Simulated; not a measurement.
# TaC/AlN/NbN: conductance against the thickness of the layer, part 5 of 7

How fast does the current through TaC/AlN/NbN fall with each added layer? The lower electrode is TaC rock salt(001), the upper one NbN rock salt(001); the barrier is AlN zinc blende(001) (Al and Al faces). In the first transport cell, after relaxation, the nearest pair of electrode and barrier is C–Al at 2.80 Å, at a slant, at the lower face and N–Al at 3.28 Å, at a slant, at the upper one. All share a net of side 3.168 Å, which strains the lower electrode by +0.0 %, the upper one by +1.4 % and the barrier by +1.8 %, against typed lattice constants near PBE's. The first steps treat the bulk electrodes alone.

PBE DFT, plane waves, PAW files (the session's first sound run).

So far, transmission at the Fermi level (a spin, zone mean): step 5 (transmission over a wide range of energy) 0.00224; step 6 (53 atoms, atomic planes in the barrier 5, gap between the …) 0.0791; step 7 (55 atoms, atomic planes in the barrier 7, gap between the …) 0.0223. Also channels of the lower lead: step 5 1.12.

## Step 8: Conductance, 57 atoms

Level of this step: PBE DFT, plane waves, PAW files; ballistic transmission by layer matching between semi-infinite leads.

System of this step: TaC/AlN/NbN. The cell holds 57 atoms: 12 C, 12 Ta, 5 Al, 16 N and 12 Nb. Cell: a = 3.168 Å, b = 3.168 Å, c = 76.744 Å, α = 90.0°, β = 90.0°, γ = 90.0°. Regions: left electrode, 24 atoms (12 C and 12 Ta); barrier, 9 atoms (5 Al and 4 N); right electrode, 24 atoms (12 N and 12 Nb). Vacuum lies along c.

Barrier layers are added or taken out in the middle, and the relaxed faces stay.

Contents of input.yaml:

```yaml
crystal:
  lattice:
    - [3.168, 0.0, 0.0]
    - [0.0, 3.168, 0.0]
    - [0.0, 0.0, 76.7438187843]
  atoms:
    - { symbol: C, position: [0.5, 0.5, 0.0912125577] }
    - { symbol: Ta, position: [0.0, 0.0, 0.0912125577] }
    - { symbol: C, position: [0.0, 0.0, 0.1203897373] }
    - { symbol: Ta, position: [0.5, 0.5, 0.1203897373] }
    - { symbol: C, position: [0.5, 0.5, 0.1495669168] }
    - { symbol: Ta, position: [0.0, 0.0, 0.1495669168] }
    - { symbol: C, position: [0.0, 0.0, 0.1787440964] }
    - { symbol: Ta, position: [0.5, 0.5, 0.1787440964] }
    - { symbol: C, position: [0.5, 0.5, 0.2079212759] }
    - { symbol: Ta, position: [0.0, 0.0, 0.2079212759] }
    - { symbol: C, position: [0.0, 0.0, 0.2370984555] }
    - { symbol: Ta, position: [0.5, 0.5, 0.2370984555] }
    - { symbol: C, position: [0.5, 0.5, 0.266275635] }
    - { symbol: Ta, position: [0.0, 0.0, 0.266275635] }
    - { symbol: C, position: [0.0, 0.0, 0.2954528146] }
    - { symbol: Ta, position: [0.5, 0.5, 0.2954528146] }
    - { symbol: C, position: [0.5, 0.5, 0.3246299942] }
    - { symbol: Ta, position: [0.0, 0.0, 0.3246299942] }
    - { symbol: C, position: [0.0, 0.0, 0.3538071737] }
    - { symbol: Ta, position: [0.5, 0.5, 0.3538071737] }
    - { symbol: C, position: [0.5, 0.5, 0.3829843533] }
    - { symbol: Ta, position: [0.0, 0.0, 0.3829843533] }
    - { symbol: C, position: [0.0, 0.0, 0.412962453] }
    - { symbol: Ta, position: [0.5, 0.5, 0.4113562838] }
    - { symbol: Al, position: [0.5, 0.0, 0.4430164812] }
    - { symbol: "N", position: [0.0, 0.0, 0.4572252338] }
    - { symbol: Al, position: [0.0, 0.5, 0.4710905871] }
    - { symbol: "N", position: [0.5, 0.5, 0.4852782648] }
    - { symbol: Al, position: [0.5, 0.0, 0.499245683] }
    - { symbol: "N", position: [0.0, 0.0, 0.5134030552] }
    - { symbol: Al, position: [0.0, 0.5, 0.5273674292] }
    - { symbol: "N", position: [0.5, 0.5, 0.541522343] }
    - { symbol: Al, position: [0.5, 0.0, 0.5560683076] }
    - { symbol: "N", position: [0.0, 0.0, 0.5934573719] }
    - { symbol: Nb, position: [0.5, 0.5, 0.593590974] }
    - { symbol: "N", position: [0.5, 0.5, 0.6217784046] }
    - { symbol: Nb, position: [0.0, 0.0, 0.6217784046] }
    - { symbol: "N", position: [0.0, 0.0, 0.6504793083] }
    - { symbol: Nb, position: [0.5, 0.5, 0.6504793083] }
    - { symbol: "N", position: [0.5, 0.5, 0.6791802121] }
    - { symbol: Nb, position: [0.0, 0.0, 0.6791802121] }
    - { symbol: "N", position: [0.0, 0.0, 0.7078811159] }
    - { symbol: Nb, position: [0.5, 0.5, 0.7078811159] }
    - { symbol: "N", position: [0.5, 0.5, 0.7365820197] }
    - { symbol: Nb, position: [0.0, 0.0, 0.7365820197] }
    - { symbol: "N", position: [0.0, 0.0, 0.7652829234] }
    - { symbol: Nb, position: [0.5, 0.5, 0.7652829234] }
    - { symbol: "N", position: [0.5, 0.5, 0.7939838272] }
    - { symbol: Nb, position: [0.0, 0.0, 0.7939838272] }
    - { symbol: "N", position: [0.0, 0.0, 0.822684731] }
    - { symbol: Nb, position: [0.5, 0.5, 0.822684731] }
    - { symbol: "N", position: [0.5, 0.5, 0.8513856347] }
    - { symbol: Nb, position: [0.0, 0.0, 0.8513856347] }
    - { symbol: "N", position: [0.0, 0.0, 0.8800865385] }
    - { symbol: Nb, position: [0.5, 0.5, 0.8800865385] }
    - { symbol: "N", position: [0.5, 0.5, 0.9087874423] }
    - { symbol: Nb, position: [0.0, 0.0, 0.9087874423] }
kpoints:
  mp_grid: { grid: [8, 8, 1] }
scf:
  occupations: { method: fermi_dirac, width: 0.1 }
  max_iter: 150
hamiltonian:
  xc: pbe
output:
  transmission:
    kmesh: [26, 26]
    e_range: [-0.26, 0.27]
    de: 0.0375
    leads: [[10, 12], [45, 47]]
```

Launch:

```console
dft run input.yaml --threads 4 --pin off --max-ram 12288MiB --backend cpu --events-out ev --progress --plain --runs-dir out
```

Numbers of over 12 decimals in the logs are rounded to 6 here.

Log:

```text
[...]
Crystal: 57 atoms, lattice volume = 770.218 Å³
Basis set: ecut = 420 eV, 15153 PW (Γ)
Bands: 285, of which v1, the nominal top of the filled ones, is band 228 counted from 1 (227 counted from 0)
Symmetry: 4 space group operations
[...]
k-points: 25 of 64
[...]
channels       : 1.331361e0 a spin
[...]
slowest decay  : 0.0642 /Å at (0.1538, 0.0769)
[...]
filled         : 1.4 meV under the level at which it is neutral
    channels       : 1.931953e0 a spin
[...]
slowest decay  : 0.0022 /Å at (0.0769, 0.3077)
  junction   : crystal 0 to crystal 1, 18.62 to 56.93 Å
    transmission   : 4.747912e-3 a spin
[...]
resistance     : 2.9398e-1 Ω µm² beyond half of each lead's own
[key lines of the parts left out:]
SCF converged after 11 iterations
Free energy (F): -185700.424811 eV
Fermi energy:    14.228825 eV
```

Run time: 18 min. Hardware: 4 threads of Arm Neoverse V1, shared host; peak memory 6.5 GiB.

One spin. Table of transmission, zone mean by energy, zero at the Fermi level:

```csv
energy (eV),"transmission, zone mean"
-0.260,0.00605
-0.223,0.00818
-0.185,0.00842
-0.147,0.00826
-0.110,0.00792
-0.072,0.00558
-0.035,0.00473
0.003,0.00475
0.040,0.00345
0.077,0.00238
0.115,0.00211
0.152,0.00152
0.190,0.00150
0.228,0.00162
0.265,0.00165
```

G = 3.4e12 S/m² (1/G = 0.295 Ω µm²), 0.21 times the step before of this kind. The largest error estimate is 60 %, from the mesh across the current. In the worse lead the potential repeats within 11 meV, which the program lets pass, though it still puts 21 % of error on the junction's conductance through them.

## Step 9: Conductance on a fine mesh, 59 atoms

System of this step: TaC/AlN/NbN. The cell holds 59 atoms: 12 C, 12 Ta, 6 Al, 17 N and 12 Nb. Its edges and angles: a = 3.168 Å, b = 3.168 Å, c = 78.902 Å, α = 90.0°, β = 90.0°, γ = 90.0°. Regions: left electrode, 24 atoms (12 C and 12 Ta); barrier, 11 atoms (6 Al and 5 N); right electrode, 24 atoms (12 N and 12 Nb). Vacuum lies along c.

Barrier layers are added or taken out in the middle, and the relaxed faces stay.

Contents of input.yaml:

```yaml
crystal:
  lattice:
    - [3.168, 0.0, 0.0]
    - [0.0, 3.168, 0.0]
    - [0.0, 0.0, 78.9022225998]
  atoms:
    - { symbol: C, position: [0.5, 0.5, 0.0887173995] }
    - { symbol: Ta, position: [0.0, 0.0, 0.0887173995] }
    - { symbol: C, position: [0.0, 0.0, 0.1170964249] }
    - { symbol: Ta, position: [0.5, 0.5, 0.1170964249] }
    - { symbol: C, position: [0.5, 0.5, 0.1454754503] }
    - { symbol: Ta, position: [0.0, 0.0, 0.1454754503] }
    - { symbol: C, position: [0.0, 0.0, 0.1738544757] }
    - { symbol: Ta, position: [0.5, 0.5, 0.1738544757] }
    - { symbol: C, position: [0.5, 0.5, 0.2022335011] }
    - { symbol: Ta, position: [0.0, 0.0, 0.2022335011] }
    - { symbol: C, position: [0.0, 0.0, 0.2306125265] }
    - { symbol: Ta, position: [0.5, 0.5, 0.2306125265] }
    - { symbol: C, position: [0.5, 0.5, 0.2589915519] }
    - { symbol: Ta, position: [0.0, 0.0, 0.2589915519] }
    - { symbol: C, position: [0.0, 0.0, 0.2873705773] }
    - { symbol: Ta, position: [0.5, 0.5, 0.2873705773] }
    - { symbol: C, position: [0.5, 0.5, 0.3157496028] }
    - { symbol: Ta, position: [0.0, 0.0, 0.3157496028] }
    - { symbol: C, position: [0.0, 0.0, 0.3441286282] }
    - { symbol: Ta, position: [0.5, 0.5, 0.3441286282] }
    - { symbol: C, position: [0.5, 0.5, 0.3725076536] }
    - { symbol: Ta, position: [0.0, 0.0, 0.3725076536] }
    - { symbol: C, position: [0.0, 0.0, 0.4016656897] }
    - { symbol: Ta, position: [0.5, 0.5, 0.4001034579] }
    - { symbol: Al, position: [0.5, 0.0, 0.4308975771] }
    - { symbol: "N", position: [0.0, 0.0, 0.4447176433] }
    - { symbol: Al, position: [0.0, 0.5, 0.458203704] }
    - { symbol: "N", position: [0.5, 0.5, 0.4720032717] }
    - { symbol: Al, position: [0.5, 0.0, 0.4855886052] }
    - { symbol: "N", position: [0.0, 0.0, 0.4993586965] }
    - { symbol: Al, position: [0.0, 0.5, 0.51294403] }
    - { symbol: "N", position: [0.5, 0.5, 0.5267141213] }
    - { symbol: Al, position: [0.5, 0.0, 0.540296494] }
    - { symbol: "N", position: [0.0, 0.0, 0.554064194] }
    - { symbol: Al, position: [0.0, 0.5, 0.5682122476] }
    - { symbol: "N", position: [0.5, 0.5, 0.6045785182] }
    - { symbol: Nb, position: [0.0, 0.0, 0.6047084655] }
    - { symbol: "N", position: [0.0, 0.0, 0.632124817] }
    - { symbol: Nb, position: [0.5, 0.5, 0.632124817] }
    - { symbol: "N", position: [0.5, 0.5, 0.6600405953] }
    - { symbol: Nb, position: [0.0, 0.0, 0.6600405953] }
    - { symbol: "N", position: [0.0, 0.0, 0.6879563737] }
    - { symbol: Nb, position: [0.5, 0.5, 0.6879563737] }
    - { symbol: "N", position: [0.5, 0.5, 0.715872152] }
    - { symbol: Nb, position: [0.0, 0.0, 0.715872152] }
    - { symbol: "N", position: [0.0, 0.0, 0.7437879304] }
    - { symbol: Nb, position: [0.5, 0.5, 0.7437879304] }
    - { symbol: "N", position: [0.5, 0.5, 0.7717037088] }
    - { symbol: Nb, position: [0.0, 0.0, 0.7717037088] }
    - { symbol: "N", position: [0.0, 0.0, 0.7996194871] }
    - { symbol: Nb, position: [0.5, 0.5, 0.7996194871] }
    - { symbol: "N", position: [0.5, 0.5, 0.8275352655] }
    - { symbol: Nb, position: [0.0, 0.0, 0.8275352655] }
    - { symbol: "N", position: [0.0, 0.0, 0.8554510438] }
    - { symbol: Nb, position: [0.5, 0.5, 0.8554510438] }
    - { symbol: "N", position: [0.5, 0.5, 0.8833668222] }
    - { symbol: Nb, position: [0.0, 0.0, 0.8833668222] }
    - { symbol: "N", position: [0.0, 0.0, 0.9112826005] }
    - { symbol: Nb, position: [0.5, 0.5, 0.9112826005] }
kpoints:
  mp_grid: { grid: [8, 8, 1] }
scf:
  occupations: { method: fermi_dirac, width: 0.1 }
  max_iter: 150
hamiltonian:
  xc: pbe
output:
  transmission:
    kmesh: [26, 26]
    e_range: [-0.26, 0.27]
    de: 0.0375
    leads: [[10, 12], [47, 49]]
```

Log:

```text
Engine: dft, aarch64-unknown-linux-gnu
Pseudopotentials: kind: paw
Pseudopotential: C, paw, valence charge 4, recommended cutoff 420 eV (normal), C.paw
Pseudopotential: Ta, paw, valence charge 13, recommended cutoff 420 eV (normal), Ta.paw
Pseudopotential: Al, paw, valence charge 3, recommended cutoff 420 eV (normal), Al.paw
Pseudopotential: N, paw, valence charge 5, recommended cutoff 420 eV (normal), N.paw
Pseudopotential: Nb, paw, valence charge 13, recommended cutoff 420 eV (normal), Nb.paw
Functional definition: PBE
  parameter kappa = 0.804
  parameter beta = 0.066725
  exchange = pbe_x(kappa = kappa, mu = beta*pi^2/3)
  correlation = pbe_c(beta = beta)
Crystal: 59 atoms, lattice volume = 791.880 Å³
Basis set: ecut = 420 eV, 15583 PW (Γ)
Bands: 291, of which v1, the nominal top of the filled ones, is band 232 counted from 1 (231 counted from 0)
Symmetry: 4 space group operations
Space group: Pmm2 (ITA 25), of the structure as read, at distance tolerance 9.3e-5 Å
k-points: 25 of 64
Non-local potential: C, projectors of the file, l = 0: 2, l = 1: 2, l = 2: 1
Non-local potential: Ta, projectors of the file, l = 0: 3, l = 1: 2, l = 2: 2, l = 3: 1
Non-local potential: Al, projectors of the file, l = 0: 2, l = 1: 2, l = 2: 1
Non-local potential: N, projectors of the file, l = 0: 2, l = 1: 2, l = 2: 1
Non-local potential: Nb, projectors of the file, l = 0: 3, l = 1: 2, l = 2: 2, l = 3: 1
PAW form: soft (Blöchl's): semilocal exchange-correlation on the pseudo side does not see the compensation charge
PAW one-centre angular grid: C, 110 points (default); XC on 64 Gauss nodes
PAW one-centre angular grid: Ta, 590 points (default); XC on 64 Gauss nodes
PAW one-centre angular grid: Al, 110 points (default); XC on 64 Gauss nodes
PAW one-centre angular grid: N, 110 points (default); XC on 64 Gauss nodes
PAW one-centre angular grid: Nb, 590 points (default); XC on 64 Gauss nodes
Initial density: superposition of atomic densities (neutral atoms: chi_scale 0, normalization atom), corrected by the library's trained network
Initial wavefunctions: pseudopotential atomic-orbital guess
Functional: x = pbe(κ = 0.804, μ = 0.219515), c = pbe(β = 0.066725)
SCF iter   1: F=—  HF=-186624.818178 eV  |F-HF|=—  |Δ(HF+E_count)|=         —  Δρ=6.41e-3  dr2=5.06e1  ethr=1.77e-3  ⟨swp⟩=7.6  Hψ=33636  notcnv=0  defer=43
preconditioner: auto → LDOS  [metal: Δε(μ)=0.007 eV  Ē_g=8.471 eV  σ=0.100 eV  W_gap=0.02  n_scr=218 (ndim 8)  ℏωp=21.7 eV  f_vac=0.136  D(μ)=22.89/eV (n_scr^D=172)  β→1.0]
SCF iter   2: F=—  HF=-186624.695265 eV  |F-HF|=—  |Δ(HF+E_count)|=   1.23e-1  Δρ=3.50e-3  dr2=3.06e0  ethr=1.77e-3  ⟨swp⟩=2.6  Hψ=10034  notcnv=0  defer=44
SCF iter   3: F=—  HF=-186624.631338 eV  |F-HF|=—  |Δ(HF+E_count)|=   6.39e-2  Δρ=1.49e-3  dr2=7.44e-2  ethr=6.61e-4  ⟨swp⟩=2.6  Hψ=10085  notcnv=0  defer=56
SCF iter   4: F=—  HF=-186624.630190 eV  |F-HF|=—  |Δ(HF+E_count)|=   1.15e-3  Δρ=1.52e-3  dr2=3.33e-2  ethr=1.61e-5  ⟨swp⟩=3.0  Hψ=13116  notcnv=0  defer=40
SCF iter   5: F=—  HF=-186624.623332 eV  |F-HF|=—  |Δ(HF+E_count)|=   6.86e-3  Δρ=1.91e-4  dr2=2.28e-3  ethr=7.20e-6  ⟨swp⟩=3.0  Hψ=10432  notcnv=0  defer=41
SCF iter   6: F=—  HF=-186624.623230 eV  |F-HF|=—  |Δ(HF+E_count)|=   1.01e-4  Δρ=8.97e-5  dr2=4.75e-4  ethr=4.93e-7  ⟨swp⟩=3.0  Hψ=10880  notcnv=0  defer=41
SCF iter   7: F=—  HF=-186624.623233 eV  |F-HF|=—  |Δ(HF+E_count)|=   2.41e-6  Δρ=3.94e-5  dr2=4.53e-5  ethr=1.03e-7  ⟨swp⟩=2.3  Hψ=10411  notcnv=0  defer=41
SCF iter   8: F=—  HF=-186624.624284 eV  |F-HF|=—  |Δ(HF+E_count)|=   1.05e-3  Δρ=2.11e-5  dr2=1.52e-5  ethr=9.78e-9  ⟨swp⟩=3.0  Hψ=12286  notcnv=0  defer=38
SCF iter   9: F=—  HF=-186624.624284 eV  |F-HF|=—  |Δ(HF+E_count)|=   6.26e-7  Δρ=8.17e-6  dr2=3.95e-6  ethr=3.28e-9  ⟨swp⟩=2.4  Hψ=10743  notcnv=0  defer=37
SCF iter  10: F=—  HF=-186624.624284 eV  |F-HF|=—  |Δ(HF+E_count)|=   3.01e-8  Δρ=3.31e-6  dr2=4.73e-7  ethr=8.52e-10  ⟨swp⟩=2.6  Hψ=10723  notcnv=0  defer=37
SCF iter  11: F=-186624.624284 eV  HF=-186624.624284 eV  |F-HF|=7.01e-8  |Δ(HF+E_count)|=   2.31e-8  Δρ=1.69e-6  dr2=9.16e-8  ethr=2.16e-11  ⟨swp⟩=13.3  Hψ=22513  notcnv=0
SCF 1 converged in 11 iterations: F = -186624.624284 eV  dr2 = 9.16e-8
[...]
transmission: 1452 of 14504 steps passed
transmission: 2902 of 14504 steps passed
[...]
transmission: 13054 of 14504 steps passed
WARN: the run was ended behind the SCF: a stop after 13320 completed steps of the transmission. The result of record stands; what else was asked for is given out only as far as it was finished by then, or is formed of that. The run will not end as completed
SCF converged after 11 iterations
Free energy (F): -186624.624284 eV
Harris-Foulkes:  -186624.624284 eV  (|F-HF|=7.01e-8)
Internal energy: -186623.852653 eV  (E = F + TS)
E sigma→0 (E₀):  -186624.238468 eV
Entropy (-TS):   -0.771631 eV (-13.078 meV/atom)
Fermi energy:    14.075320 eV
--- Per-component energies (eV) ---
  E_band       = -3149.884231
  E_kinetic    = 12564.981823
  E_local      = -424011.909180  (includes V_loc(G=0)·N_el)
  E_nonlocal   = 2739.308996
  E_hartree    = 207918.464053
  E_xc         = -6585.568360
  E_vxc        = -7220.426148  (∫ρ·V_xc dr)
  E_paw        = -143787.605223  (= ΣΔE_a)
  E_vpaw       = -3058.849699  (= ΣTr[D̂ρ^β])
  E_aug_tail   = 0.003719  (compensation charges beyond the density's cutoff)
  E_ewald      = 164538.471520
  E_smearing   = -0.771631  (= −TS)
  E_closure    = -0.000000  (closes the sum)
  Σ components = -186624.624284   (vs F -186624.624284, Δ=0.00e0)
--- Band table (eV; the first three rows and the last of 25) ---
  k-point 0: bands = [... 228 lower, 12.3423, 12.4345, 12.4370, 12.5274, 12.5629, 12.6360, 12.6488, 12.6635, ... 55 higher]
  k-point 1: bands = [... 228 lower, 12.5523, 12.6215, 12.7044, 12.7666, 12.7949, 12.7970, 12.8704, 12.9671, ... 55 higher]
  k-point 2: bands = [... 228 lower, 13.4988, 13.5159, 13.5537, 13.5778, 13.6348, 13.6714, 13.7846, 13.8003, ... 55 higher]
  k-point 24: bands = [... 228 lower, 13.4019, 13.5019, 13.5050, 13.5561, 13.5856, 13.7345, 14.1940, 14.2433, ... 55 higher]
Error: SIGTERM received: cancelled by the caller after 13320 completed steps of the transmission, in an analysis behind the self-consistent cycle: that cycle's result was reported, and what else the deck asks for behind it is given out only as far as it was finished by then, or is formed of that: a resume of the run directory makes the rest
```

Run time: 18 min. Hardware: 4 threads; peak memory 6.8 GiB.

The run was cut off at the time limit after its SCF cycle had converged; no result of it is taken.

The program's message: “Error: SIGTERM received: cancelled by the caller after 13320 completed steps of the transmission, in an analysis behind the self-consistent cycle: that cycle's result was reported, and what else the d …”

[end of part 5 of 7]

[Logs are printed without paths, hosts, clocks, repeated set-up lines and the standing remarks that a program may print on its own settings, such as how far it seeks lower states.]

[Hosts, paths, dates, database ids (printed as entryN), source tags and the programs' standing remarks are cut or masked in the printed files.]
